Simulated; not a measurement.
## CH3 on a ZnO sheet in every 14 sites: bands and core levels

What would XPS and angle-resolved spectra of CH3 on a ZnO sheet in every 14 sites look like?

Method: DFT, PBE, plane-wave PAW, default files, scalar-relativistic.

Most raw output is cut from this account.

### Step 1. The starting structure

The cell holds 2 atoms: 1 Zn and 1 O. Cell: a = 3.290 Å, b = 3.290 Å, c = 16.000 Å, α = 90.0°, β = 90.0°, γ = 120.0°. It derives from ZnO. Vacuum lies along c.

### Step 2. The plain sheet

The plain sheet, as typed and not relaxed, is the reference.

File input.yaml:

```yaml
crystal:
  lattice:
    - [3.29, 0.0, 0.0]
    - [-1.645, 2.8492235785, 0.0]
    - [0.0, 0.0, 16.0]
  atoms:
    - { symbol: Zn, position: [0.3333333333, 0.6666666667, 0.5] }
    - { symbol: O, position: [0.6666666667, 0.3333333333, 0.5] }
kpoints:
  mp_grid: { grid: [24, 24, 1] }
  band_path:
    path:
      - [0.3333333333333, 0.3333333333333, 0.0]
      - [0.0, 0.0, 0.0]
      - [0.5, 0.0, 0.0]
      - [0.3333333333333, 0.3333333333333, 0.0]
    npoints: 20
scf:
  occupations: { method: fermi_dirac, width: 0.03 }
  n_extra_bands: 8
hamiltonian:
  xc: pbe
  pseudopotentials: { kind: paw }
output:
  forces: true
  write_potential: true
  volumetric_format: []
  dos:
    projected: true
    de: 0.05
    e_range: [-30, 12]
    method: { smearing: { sigma: 0.1, scheme: gaussian } }
  fatbands: true
```

Started as:

```console
$ dft run input.yaml --threads 4 --pin off --max-ram 14336MiB --backend cpu --events-out ev --progress --plain --runs-dir out
```

The job ended after 7.3 s (4 threads of Arm Neoverse V2, shared host; peak memory 0.55 GiB; 28 s of CPU time).

Numbers from this step:

```
free energy                                                         : -3886.4027 eV
Fermi energy                                                        : -2.419 eV
symmetry operations                                                 : 12
gap on the k-mesh                                                   : 1.654 eV
zero of energy                                                      : valence-band maximum
share of occupied states in no projected shell                      : 0.0095 of the occupied states in the window
gap on the path                                                     : 1.654 eV
least direct gap on the path                                        : 1.654 eV
valence top on path                                                 : 0 eV
ionisation potential, upper face                                    : 5.231 eV
upper vacuum level less the lowest empty level (Kohn–Sham affinity) : 3.577 eV
ionisation potential, lower face                                    : 5.231 eV
```

The electronic bands at the labelled points (eV, zero at the valence-band maximum; v1 is the highest filled band, c1 the lowest empty one):

```csv
point,v4,v3,v2,v1,c1,c2,c3
K,-4.11,-3.67,-3.63,-0.70,6.82,7.23,8.93
halfway,-4.69,-2.27,-1.47,-1.34,4.22,5.39,6.72
Γ,-4.75,-2.47,0.00,0.00,1.65,4.50,5.11
halfway,-4.71,-2.01,-1.67,-0.88,3.70,5.19,6.32
M,-4.57,-3.73,-1.83,-0.88,6.03,6.24,7.72
halfway,-4.48,-3.76,-2.54,-0.80,6.47,6.65,8.06
K,-4.11,-3.67,-3.63,-0.70,6.82,7.23,8.93
```

Of the projections kept (Zn1, O2, not projected), the largest for each band there; the rest of the weight can lie on other orbitals:

```csv
point,v4,v3,v2,v1,c1,c2,c3
K,Zn1 0.96,O2 0.84,Zn1 0.58,O2 0.88,not projected 1.00,Zn1 0.68,not projected 0.97
Γ,Zn1 1.00,O2 0.93,O2 0.71,O2 0.71,Zn1 0.76,not projected 0.96,not projected 0.99
M,Zn1 0.94,Zn1 0.70,O2 0.76,O2 0.88,Zn1 0.52,not projected 0.99,not projected 0.78
K,Zn1 0.96,O2 0.84,Zn1 0.58,O2 0.88,not projected 1.00,Zn1 0.68,not projected 0.97
```

Maxima picked by a test of local sharpness, so broad peaks and shoulders can be missing; peaks within 0.45 eV of a curve's cut are left out. Valence peaks, by row:

```csv
photon energy (eV),binding energy (eV),height (% of the maximum within 13 eV),main shell,its share (%)
21.2,5.751,60.11,O 2p,72.28
21.2,5.101,63.93,Zn 3d,54.4
21.2,1.001,100,O 2p,97.03
60,17.05,8.629,O 2s,92.11
60,4.901,100,Zn 3d,92.36
60,3.551,20.4,Zn 3d,60.19
60,1.001,39.51,O 2p,82.68
1487,17.05,17.06,O 2s,92.97
1487,4.851,100,Zn 3d,98.89
5415,17.05,61.66,O 2s,90.49
5415,4.851,100,Zn 3d,94.76
5415,3.601,24,Zn 3d,53.47
```

From the valence-band maximum. Table of planar mean, electrostatic potential by z:

z (Å), planar mean, electrostatic potential (eV) and a bar from the least value:
```
        0        5.2 ##############################
        1        5.2 ##############################
        2        5.2 ##############################
        3        5.2 ##############################
        4        5.2 ##############################
        5        5.2 ##############################
        6        5.1 ##############################
        7        3.3 ###########################
        8      -13.0 
        9        3.3 ###########################
       10        5.1 ##############################
       11        5.2 ##############################
       12        5.2 ##############################
       13        5.2 ##############################
       14        5.2 ##############################
       15        5.2 ##############################
```

The spectra weight each projected shell by its atomic cross section (Dirac–Hartree–Slater) and angular factor, for unpolarised light with the analyser at 60° from the beam. Broadening, on top of any smearing of the DOS itself: a Gaussian of 0.6 eV and a Lorentzian of 0.05 eV plus 0.05 times the binding energy (full widths), Fermi edge at 20 K. Each atom is damped by exp[−depth/(λ cos θ)], θ = 60° from the normal, λ from the universal curve. Curves are cut 10 eV under the photon energy, above any shell that the free atom's threshold puts out of reach, or at the lower edge of the window: 11.2 eV at 21.2 eV, 19.2 eV at 60 eV, 19.2 eV at 1486.7 eV and 19.2 eV at 5414.7 eV. Dipole terms alone, which is rough above 3 keV; no background, satellites or final-state effects.

Share of each shell in the spectrum's area (%), by photon energy:

```csv
shell,21.2 eV,60 eV,1486.7 eV,5414.7 eV
Zn 4s,0.0,0.2,1.9,12.0
Zn 3d,20.1,60.6,81.8,53.3
O 2s,0.0,5.4,13.7,32.7
O 2p,79.8,33.8,2.5,1.6
```

### Step 3. Relaxation

System of this step: Zn7H3CO7. The cell holds 18 atoms: 3 H, 1 C, 7 Zn and 7 O. Its edges and angles: a = 8.705 Å, b = 8.705 Å, c = 16.249 Å, α = 90.0°, β = 90.0°, γ = 120.0°. It derives from ZnO. How the cell was made: modified sheet; group set above the sheet; group: CH3. Vacuum lies along c.

Levels and vacuum steps follow bond lengths, so the atoms are relaxed first. A dipole correction cancels the field between unlike faces.

File input.yaml:

```yaml
crystal:
  lattice:
    - [8.225, 2.8492235785, 0.0]
    - [-6.58, 5.6984471569, 0.0]
    - [0.0, 0.0, 16.2490753585]
  atoms:
    - { symbol: H, position: [0.949030401, 0.514327718, 0.569206257], spin: 0.3 }
    - { symbol: H, position: [0.770795607, 0.293695375, 0.567303711], spin: 0.3 }
    - { symbol: H, position: [0.994319142, 0.336288615, 0.566482628], spin: 0.3 }
    - { symbol: C, position: [0.902568779, 0.382765267, 0.545146072], spin: 0.3 }
    - { symbol: Zn, position: [0.902379648, 0.381923196, 0.449699247], spin: 0.3 }
    - { symbol: Zn, position: [0.474290128, 0.094122495, 0.433001656] }
    - { symbol: O, position: [0.095553325, 0.62197057, 0.43297197], spin: 0.3 }
    - { symbol: O, position: [0.948920871, 0.188638921, 0.432517973], spin: 0.3 }
    - { symbol: Zn, position: [0.763063178, 0.956013468, 0.432497753] }
    - { symbol: Zn, position: [0.335589832, 0.668528828, 0.43241174] }
    - { symbol: O, position: [0.665018129, 0.334212065, 0.432275493], spin: 0.3 }
    - { symbol: O, position: [0.521999885, 0.903085107, 0.432150622] }
    - { symbol: Zn, position: [0.187439496, 0.236127481, 0.432081197] }
    - { symbol: O, position: [0.807551106, 0.760132661, 0.431944732] }
    - { symbol: O, position: [0.238721204, 0.047140004, 0.431766345] }
    - { symbol: Zn, position: [0.046065263, 0.809016126, 0.431651986] }
    - { symbol: Zn, position: [0.621587457, 0.523257613, 0.431171945] }
    - { symbol: O, position: [0.382734238, 0.477483973, 0.430793743] }
magnetization:
  spin_polarized: true
kpoints:
  mp_grid: { grid: [3, 3, 1] }
scf:
  occupations: { method: fermi_dirac, width: 0.03 }
  n_extra_bands: 14
hamiltonian:
  xc: pbe
  pseudopotentials: { kind: paw }
output:
  forces: true
  write_potential: true
  volumetric_format: []
efield:
  axis: 3
  dipole_correction: true
relax:
  f_tol: 0.03
  max_steps: 45
```

The job ended after 6.8 min (4 threads; peak memory 2.3 GiB).

Step by step:

```csv
step,energy less that of the first step (eV),largest force component (eV/Å)
1,0.0000,14.3966
2,-1.7614,7.2394
3,-2.6239,2.8158
4,-2.9365,0.3499
5,-2.8027,0.8645
6,-2.9512,0.0428
7,-2.9529,0.0119
8,-2.9480,0.3573
9,-2.9535,0.0122
10,-2.9541,0.1012
11,-2.9548,0.0627
12,-2.9557,0.0411
13,-2.9545,0.2233
14,-2.9563,0.0445
15,-2.9564,0.1042
16,-2.9569,0.0142
17,-2.9569,0.0145
```

Relaxation steps 5, 8, 13 were tried and not accepted.

The atoms that moved most (Å):

```csv
atom,dx,dy,dz,length
H3,-0.066,0.444,0.482,0.659
H2,0.419,-0.185,0.469,0.655
H1,-0.365,-0.266,0.438,0.629
C4,0.022,-0.004,0.616,0.616
O15,-0.015,0.001,-0.212,0.213
Zn6,0.002,0.013,-0.187,0.188
Zn13,0.003,0.019,-0.172,0.173
Zn16,0.004,0.005,-0.165,0.165
```

Numbers from this step:

```
free energy               : -27502.3645 eV
Fermi energy              : -2.740 eV
gap by band count         : 0.6304 eV
magnetization             : 1.0000 μB
absolute magnetization    : 1.099 μB
symmetry operations       : 1
work function, upper face : 4.641 eV
work function, lower face : 4.995 eV
```

The relaxation ends 164 meV an atom lower, with a largest force component of 0.014 eV/Å.

(Part 1 of 2 ends here.)

[Logs are printed without paths, hosts, clocks, repeated set-up lines and the standing remarks that a program may print on its own settings, such as how far it seeks lower states.]

[Hosts, paths, dates, database ids (printed as entryN), source tags and the programs' standing remarks are cut or masked in the printed files.]

[Maps of the electrostatic potential energy from the program leave out the sawtooth potential of an applied field or a dipole correction, so their vacuum need not be flat; work functions include it.]
